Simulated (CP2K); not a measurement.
# Inner-shell spectrum of dimethyl sulfone

Aim: the absorption lines of gas-phase dimethyl sulfone (S L₂,₃ edge), atom by atom, and how they depend on functional, basis and the core-level correction.

Program: CP2K 2026.2. Level of theory: linear-response TDDFT with core-valence separation, all-electron GAPW. Results are calculated unless marked as measured.

## 1. The starting structure

Bond lengths: C1–S2 1.776 Å, S2–C3 1.776 Å, S2–O4 1.450 Å, S2–O5 1.450 Å, C1–H6 1.092 Å, C1–H7 1.092 Å, C1–H8 1.092 Å, C3–H9 1.092 Å, C3–H10 1.091 Å, C3–H11 1.092 Å. Angles: C1–S2–C3 103.0°, C1–S2–O4 107.8°, C1–S2–O5 107.8°, C3–S2–O4 107.8°, C3–S2–O5 107.8°, O4–S2–O5 121.0°, S2–C1–H6 108.9°, S2–C1–H7 108.2°, S2–C1–H8 108.9°, H6–C1–H7 110.0°, H6–C1–H8 110.8°, H7–C1–H8 110.0°, S2–C3–H9 108.2°, S2–C3–H10 108.9°.

## 2. Geometry

The start structure is a rough guess, built from the bonding pattern.

Input file run.inp:

```
&GLOBAL
  PROJECT mol
  RUN_TYPE GEO_OPT
  PRINT_LEVEL LOW
  PREFERRED_DIAG_LIBRARY SCALAPACK
&END GLOBAL
&MOTION
  &GEO_OPT
    OPTIMIZER BFGS
    MAX_ITER 60
    MAX_FORCE 6.0E-4
    MAX_DR 6.0E-3
    RMS_DR 3.0E-3
  &END GEO_OPT
&END MOTION
&FORCE_EVAL
  &DFT
    BASIS_SET_FILE_NAME BASIS_MOLOPT_UZH
    POTENTIAL_FILE_NAME POTENTIAL_UZH
    CHARGE 0
    &MGRID
      CUTOFF 320
      REL_CUTOFF 40
    &END MGRID
    &SCF
      EPS_SCF 1.0E-6
      MAX_SCF 60
    &END SCF
    &XC
      &XC_FUNCTIONAL PBE
      &END XC_FUNCTIONAL
    &END XC
  &END DFT
  &SUBSYS
    &CELL
      ABC 12 12 12
      PERIODIC XYZ
    &END CELL
    &TOPOLOGY
      &CENTER_COORDINATES
      &END CENTER_COORDINATES
    &END TOPOLOGY
    &COORD
      C     1.297200    0.589300   -0.040000
      S     0.072500   -0.615600   -0.489500
      C    -1.355100   -0.097600    0.431000
      O     0.497900   -1.898300    0.035400
      O    -0.222000   -0.444900   -1.898800
      H     0.945000    1.578400   -0.338400
      H     2.222600    0.347000   -0.566500
      H     1.457600    0.543700    1.038700
      H    -2.170300   -0.790800    0.213600
      H    -1.629000    0.911700    0.118700
      H    -1.116400   -0.123000    1.495800
    &END COORD
    &KIND C
      BASIS_SET TZV2P-MOLOPT-PBE-GTH-q4
      POTENTIAL GTH-PBE-q4
    &END KIND
    &KIND S
      BASIS_SET TZV2P-MOLOPT-PBE-GTH-q6
      POTENTIAL GTH-PBE-q6
    &END KIND
    &KIND O
      BASIS_SET TZV2P-MOLOPT-PBE-GTH-q6
      POTENTIAL GTH-PBE-q6
    &END KIND
    &KIND H
      BASIS_SET TZV2P-MOLOPT-PBE-GTH-q1
      POTENTIAL GTH-PBE-q1
    &END KIND
  &END SUBSYS
&END FORCE_EVAL
```

The run is started by

```console
> OMP_NUM_THREADS=4 cp2k.psmp -i run.inp -o run.out
```

Numbers of over 12 decimals in the logs are rounded to 6 here.

The program printed:

```text
 [... set-up and first SCF ...]
    15 DIIS/Diag.  0.34E-06    0.8     0.00000017       -57.2030624611 -1.24E-12
  *** SCF run converged in    15 steps ***
  Electronic density on regular grids:        -31.9999999954        0.0000000046
  Core density on regular grids:               31.9999999980       -0.0000000020
  Total charge density on r-space grids:        0.0000000026
  Total charge density g-space grids:           0.0000000026
  Overlap energy of the core charge distribution:               2.30921e-06
[...]
Total charge density on r-space grids:        0.0000000685
  Total charge density g-space grids:           0.0000000685
  Overlap energy of the core charge distribution:               2.05871e-06
  Self energy of the core charge distribution:               -142.357522
  Core Hamiltonian energy:                                     40.727552
  Hartree energy:                                              59.458564
  Exchange-correlation energy:                                -15.032848
  Total energy:                                               -57.204253
 ENERGY| Total FORCE_EVAL ( QS ) energy [hartree]            -57.204253
```

Elapsed: 2.5 min, on 4 threads of Arm Neoverse V1, shared host; peak memory 1.1 GiB.

The optimisation converged. Bond lengths (Å): C1–S2 1.792, S2–C3 1.792, S2–O4 1.453, S2–O5 1.454, C–H 1.096.

## 3. S L₂,₃ edge, PBEh(45%), aug-cc-pVDZ

One atom of each bonding pattern is excited: S2 (bonded to 2 C and 2 O).

Input file run.inp:

```
&GLOBAL
  PROJECT mol
  RUN_TYPE ENERGY
  PRINT_LEVEL LOW
  PREFERRED_DIAG_LIBRARY SCALAPACK
&END GLOBAL
&FORCE_EVAL
  &DFT
    BASIS_SET_FILE_NAME EMSL_BASIS_SETS
    POTENTIAL_FILE_NAME POTENTIAL
    AUTO_BASIS RI_XAS MEDIUM
    CHARGE 0
    &MGRID
      CUTOFF 300
      REL_CUTOFF 50
      NGRIDS 5
    &END MGRID
    &QS
      METHOD GAPW
    &END QS
    &POISSON
      PERIODIC NONE
      PSOLVER WAVELET
    &END POISSON
    &SCF
      SCF_GUESS ATOMIC
      EPS_SCF 1.0E-07
      MAX_SCF 60
    &END SCF
    &RELATIVISTIC
      METHOD ZORA
      ZORA_TYPE MP
      TRANSFORMATION ATOM
    &END RELATIVISTIC
    &XC
      &XC_FUNCTIONAL
        &HYB_GGA_XC_PBEH
          _BETA 0.45
        &END HYB_GGA_XC_PBEH
      &END XC_FUNCTIONAL
      &HF
        FRACTION 0.45
        &MEMORY
          MAX_MEMORY 6000
        &END MEMORY
      &END HF
    &END XC
    &XAS_TDP
      &DONOR_STATES
        DEFINE_EXCITED BY_INDEX
        ATOM_LIST 2
        STATE_TYPES 2p
        N_SEARCH 9
        LOCALIZE
      &END DONOR_STATES
      TAMM_DANCOFF T
      N_EXCITED 16
      EXCITATIONS RCS_SINGLET
      EXCITATIONS RCS_TRIPLET
      SOC
      GRID S 150 200
      &KERNEL
        RI_REGION 3
        &XC_FUNCTIONAL
          &HYB_GGA_XC_PBEH
            _BETA 0.45
          &END HYB_GGA_XC_PBEH
        &END XC_FUNCTIONAL
        &EXACT_EXCHANGE
          FRACTION 0.45
        &END EXACT_EXCHANGE
      &END KERNEL
    &END XAS_TDP
    &LOCALIZE
    &END LOCALIZE
  &END DFT
  &SUBSYS
    &CELL
      ABC 13 13 13
      PERIODIC NONE
    &END CELL
    &TOPOLOGY
      &CENTER_COORDINATES
      &END CENTER_COORDINATES
    &END TOPOLOGY
    &COORD
      C     1.310187    0.612371   -0.032383
      S     0.078554   -0.611136   -0.477476
      C    -1.376571   -0.097037    0.432862
      O     0.507691   -1.891530    0.059517
      O    -0.204296   -0.466944   -1.896559
      H     0.974607    1.605676   -0.350850
      H     2.217236    0.327234   -0.579357
      H     1.491905    0.573028    1.047348
      H    -2.154548   -0.827644    0.179548
      H    -1.679886    0.905095    0.109978
      H    -1.164879   -0.129114    1.507373
    &END COORD
    &KIND C
      BASIS_SET aug-cc-pVDZ
      POTENTIAL ALL
    &END KIND
    &KIND S
      BASIS_SET aug-cc-pVDZ
      POTENTIAL ALL
    &END KIND
    &KIND O
      BASIS_SET aug-cc-pVDZ
      POTENTIAL ALL
    &END KIND
    &KIND H
      BASIS_SET aug-cc-pVDZ
      POTENTIAL ALL
    &END KIND
  &END SUBSYS
&END FORCE_EVAL
```

The program printed:

```text
[banner, memory and clock lines left out]
 [... set-up lines ...]
 [... banner ...]
 TOTAL NUMBERS AND MAXIMUM NUMBERS
  Total number of            - Atomic kinds:                                   4
                             - Atoms:                                         11
                             - Shell sets:                                    70
                             - Shells:                                        77
                             - Primitive Cartesian functions:                134
                             - Cartesian basis functions:                    183
                             - Spherical basis functions:                    173
  Maximum angular momentum of the orbital basis functions:                     2
 SCF PARAMETERS         Density guess:                                    ATOMIC
                        max_scf:                                              60
                        max_scf_history:                                       0
                        max_diis:                                              4
                        eps_scf:                                        1.00E-07
                        eps_scf_history:                                0.00E+00
                        eps_diis:                                       1.00E-01
                        eps_eigval:                                     1.00E-05
                        level_shift [a.u.]:                             0.000000
                        Mixing method:                           DIRECT_P_MIXING
                        No outer SCF
 Extrapolation method: initial_guess
 Number of electrons:                                                         50
 Number of occupied orbitals:                                                 25
 Number of molecular orbitals:                                                25
 Number of orbital functions:                                                173
 Number of independent orbital functions:                                    173
 SCF WAVEFUNCTION OPTIMIZATION
  Step     Update method      Time    Convergence         Total energy    Change
     1 P_Mix/Diag. 0.40E+00   10.1     0.46200305      -631.3117871685 -6.31E+02
     2 P_Mix/Diag. 0.40E+00    1.9     0.24772303      -630.5340229943  7.78E-01
     3 P_Mix/Diag. 0.40E+00    1.9     0.14532874      -630.1718217566  3.62E-01
     4 P_Mix/Diag. 0.40E+00    1.9     0.08701765      -629.9961094811  1.76E-01
     5 DIIS/Diag.  0.58E-02    1.9     0.05317473      -629.9061798298  8.99E-02
     6 DIIS/Diag.  0.12E-02    1.9     0.00125790      -629.7941355902  1.12E-01
     7 DIIS/Diag.  0.51E-03    1.9     0.00115244      -629.7941410512 -5.46E-06
     8 DIIS/Diag.  0.78E-03    1.9     0.00052908      -629.7941421026 -1.05E-06
     9 DIIS/Diag.  0.68E-04    1.9     0.00006608      -629.7941428712 -7.69E-07
    10 DIIS/Diag.  0.35E-04    1.9     0.00001495      -629.7941428830 -1.19E-08
    11 DIIS/Diag.  0.19E-04    1.9     0.00000692      -629.7941428836 -5.93E-10
    12 DIIS/Diag.  0.80E-05    1.9     0.00000286      -629.7941428838 -1.43E-10
    13 DIIS/Diag.  0.10E-05    1.9     0.00000039      -629.7941428838 -3.44E-11
    14 DIIS/Diag.  0.66E-06    1.9     0.00000026      -629.7941428838 -1.71E-12
    15 DIIS/Diag.  0.35E-06    1.9     0.00000012      -629.7941428838 -3.41E-13
    16 DIIS/Diag.  0.11E-06    1.9     0.00000005      -629.7941428838 -2.27E-13
  *** SCF run converged in    16 steps ***
  Electronic density on regular grids:        -35.6325013647       14.3674986353
  Core density on regular grids:               50.0000000000       -0.0000000000
  Hard and soft densities (Lebedev):         -169.0242032346     -154.6567055205
  Total Rho_soft + Rho1_hard - Rho1_soft      -49.9999990788
  Total charge density (r-space):               0.0000009212
  Total Rho_soft + Rho0_soft (g-space):         0.0000010187
  Overlap energy of the core charge distribution:               6.16676e-06
  Self energy of the core charge distribution:               -384.452070
  Core Hamiltonian energy:                                   -254.415979
  Hartree energy:                                             114.908886
  Exchange-correlation energy:                                -10.743325
  Hartree-Fock Exchange energy:                               -24.324088
  GAPW| Exc from hard and soft atomic rho1:                   -20.646477
  GAPW| local Eh = 1 center integrals:                        -50.121097
  Total energy:                                              -629.794143
  !===========================================================================!
  !                              XAS TDP                                      !
  !    Starting TDDFPT driven X-rays absorption spectroscopy calculations     !
  !===========================================================================!
  # Create and initialize the XAS_TDP environment
 LOCALIZE| The spread relative to a set of orbitals is computed
 LOCALIZE| Orbitals to be localized: Those with index between          1 and        9
 LOCALIZE| Spread defined by the Berry phase operator
 LOCALIZE| Optimal unitary transformation generated by Jacobi algorithm
  XAS_TDP| Reference calculation: Restricted Closed-Shell Kohn-Sham
  XAS_TDP| Tamm-Dancoff Approximation (TDA): On
  XAS_TDP| Transition Dipole Representation: VELOCITY
  XAS_TDP| EPS_PGF_XAS: 1.0E-05 (= EPS_PGF_ORB)
  XAS_TDP| EPS_FILTER: 1.0E-10
  XAS_TDP| Radial Grid(s) Info: Kind,  na,  nr
                                   S, 150, 200
  XAS_TDP| RI Region's Radius:  3.00 Ang
  XAS_TDP| XC Kernel Functional(s) used for the kernel:
 [... set-up lines ...]
  XAS_TDP| Exact Exchange Kernel: Yes
  EXACT_EXCHANGE| Scale: 0.450
  EXACT_EXCHANGE| Potential : Coulomb
  EXACT_EXCHANGE| EPS_SCREENING: 1.0E-08
  XAS_TDP| Overlap matrix occupation:  1.00
  # Localizing core orbitals for better identification
    Spread Functional     sum_in -w_i ln(|z_in|^2)    sum_in w_i(1-|z_in|^2)
                          sum_in w_i(1-|z_in|^2)/n
    Initial Spread (Berry) :                 3.1381050874        3.0876456642
                                             0.3430717405
    Localization by iterative Jacobi rotation
    Localization  for spin   1 converged in   1969 iterations
    Spread Functional     sum_in -w_i ln(|z_in|^2)    sum_in w_i(1-|z_in|^2)
                          sum_in w_i(1-|z_in|^2)/n
    Total Spread (Berry) :                   1.1101326611        1.1081324813
                                             0.1231258313
  # Diagonalize localized MOs wrt the KS matrix in the subspace of each excited
    atom for better donor state identification.
  # Assign the relevant subset of the    9  lowest energy MOs to excited atoms
                    Associated    Associated        Distance to   MO spread (Ang^2)
  Spin  MO index    atom index     atom kind    MO center (Ang)   -w_i ln(|z_ij|^2)
     1         1             2             S          2.765E-06           3.557E-03
     1         6             2             S          3.092E-04           7.626E-02
     1         7             2             S          9.450E-05           6.816E-02
     1         8             2             S          2.716E-04           6.805E-02
     1         9             2             S          1.706E-05           6.801E-02
  # Integrating the xc kernel on the atomic grids ...
      Excited atom, natoms in RI_REGION:
                 2                   11
  # Computing the RI 3-center Coulomb integrals ...
  # Computing the RI 3-center Exchange integrals for batch    1(/   1) of 1 atoms of kind: S
  # Start of calculations for donor state of type 2p for atom   2 of kind S
    The following localized MO(s) have been associated with the donor state(s)
    based on the overlap with the components of a minimal STO basis:
                                             Spin   MO index     overlap(sum)
                                                1          7          1.60884
                                                1          8          1.48180
                                                1          9          1.34890
    The next best overlap for spin 1 is 0.01301 for MO with index    6
    Mulliken population analysis retricted to the associated MO(s) yields:
                                                  Spin  MO index     charge
                                                     1         7      1.001
                                                     1         8      1.000
                                                     1         9      1.000
    Calculations done:
    First singlet XAS excitation energy (eV):                170.091524
    First triplet XAS excitation energy (eV):                169.628527
    First SOC XAS excitation energy (eV):                    169.338173
  !===========================================================================!
  !     End of TDDFPT driven X-rays absorption spectroscopy calculations      !
  !===========================================================================!
 ENERGY| Total FORCE_EVAL ( QS ) energy [hartree]           -629.794143
```

The job ended after 45 s (4 threads; peak memory 2 GiB; 2 min of CPU time).

173 basis functions. The leading line of an atom is its first one with 35 % of the strongest within 2.5 eV of its lowest line over the strength cut. The first lines with a strength over 0.0003, states within 0.01 eV together:

```csv
atom,energy (eV),states,"strength, one atom"
S2 (bonded to 2 C and 2 O),169.61,1,0.0015
,169.63,1,0.0012
,169.74,1,0.0011
,169.87,2,0.0003
,170.12,2,0.0003
,170.21,3,0.0009
,170.37,2,0.0147
```

Broadened with Gaussians of full width 0.5 eV, alike atoms added (oscillator strength per eV; rows of zeros left out):

```csv
E (eV),sum
169.25,0.002
169.50,0.006
169.75,0.008
170.00,0.012
170.25,0.032
170.50,0.036
170.75,0.021
171.00,0.019
171.25,0.029
171.50,0.039
171.75,0.022
172.00,0.011
172.25,0.011
172.50,0.008
172.75,0.003
173.00,0.003
173.25,0.005
173.50,0.005
173.75,0.006
174.00,0.003
174.25,0.002
174.50,0.003
174.75,0.003
175.00,0.002
175.25,0.001
```

## 4. GW2X correction, S L₂,₃ edge

Changed: GW2X switched on. The orbitals of the earlier run with this functional and basis are copied in, so most of the SCF is skipped.

Edit run.inp of step 3 so:

```diff
@@ -25,3 +25,3 @@
     &SCF
-      SCF_GUESS ATOMIC
+      SCF_GUESS RESTART
       EPS_SCF 1.0E-07
@@ -72,2 +72,4 @@
       &END KERNEL
+      &GW2X
+      &END GW2X
     &END XAS_TDP
```

The program printed:

```text
 [... SCF ...]
 Total energy:                                              -629.794143
 [...]
  # Start of calculations for donor state of type 2p for atom   2 of kind S
    The following localized MO(s) have been associated with the donor state(s)
    based on the overlap with the components of a minimal STO basis:
                                             Spin   MO index     overlap(sum)
                                                1          7          1.60884
                                                1          8          1.48180
                                                1          9          1.34890
    The next best overlap for spin 1 is 0.01301 for MO with index    6
    Mulliken population analysis retricted to the associated MO(s) yields:
                                                  Spin  MO index     charge
                                                     1         7      1.001
                                                     1         8      1.000
                                                     1         9      1.000
    - GW2X correction for donor MO with spin  1 and MO index    7:
                             iteration                convergence (eV)
                                     1                        9.561703
                                     2                        0.651440
                                     3                        0.003915
      Final GW2X shift for this donor MO (eV):   3.048108
    - GW2X correction for donor MO with spin  1 and MO index    8:
                             iteration                convergence (eV)
                                     1                        9.583327
[...]
Final GW2X shift for this donor MO (eV):   3.009648
    - GW2X correction for donor MO with spin  1 and MO index    9:
                             iteration                convergence (eV)
[...]
2                        0.656020
                                     3                        0.002432
      Final GW2X shift for this donor MO (eV):   2.990936
    Calculations done:
    First singlet XAS excitation energy (eV):                173.082481
    First triplet XAS excitation energy (eV):                172.637139
    First SOC XAS excitation energy (eV):                    172.347933
    Ionization potentials for XPS (GW2X + SOC):              176.925151
                                                             175.744746
                                                             175.704567
  !===========================================================================!
  !     End of TDDFPT driven X-rays absorption spectroscopy calculations      !
  !===========================================================================!
 ENERGY| Total FORCE_EVAL ( QS ) energy [hartree]           -628.133782
```

Wall time 18 s (4 threads); peak memory 2 GiB; 46 s of CPU time.

The closing ENERGY line (-628.134 Ha) differs from the SCF total energy (-629.794 Ha); it is printed after the GW2X step and isn't used here.

The lowest line over the strength cut lies at 172.62 eV, against 169.61 eV (PBEh(45%), aug-cc-pVDZ).

Core ionisation energies at this level: S2 175.70/175.74/176.93 eV; the 2p½ level lies 1.20 eV above the 2p3/2 pair.

(Continued in part 2 of 2.)

[Banner, clock and machine lines of the logs are left out without a mark of their own.]

[Logs are printed without paths, hosts, clocks, repeated set-up lines and the standing remarks that a program may print on its own settings, such as how far it seeks lower states.]

[Hosts, paths, dates, database ids (printed as entryN), source tags and the programs' standing remarks are cut or masked in the printed files.]
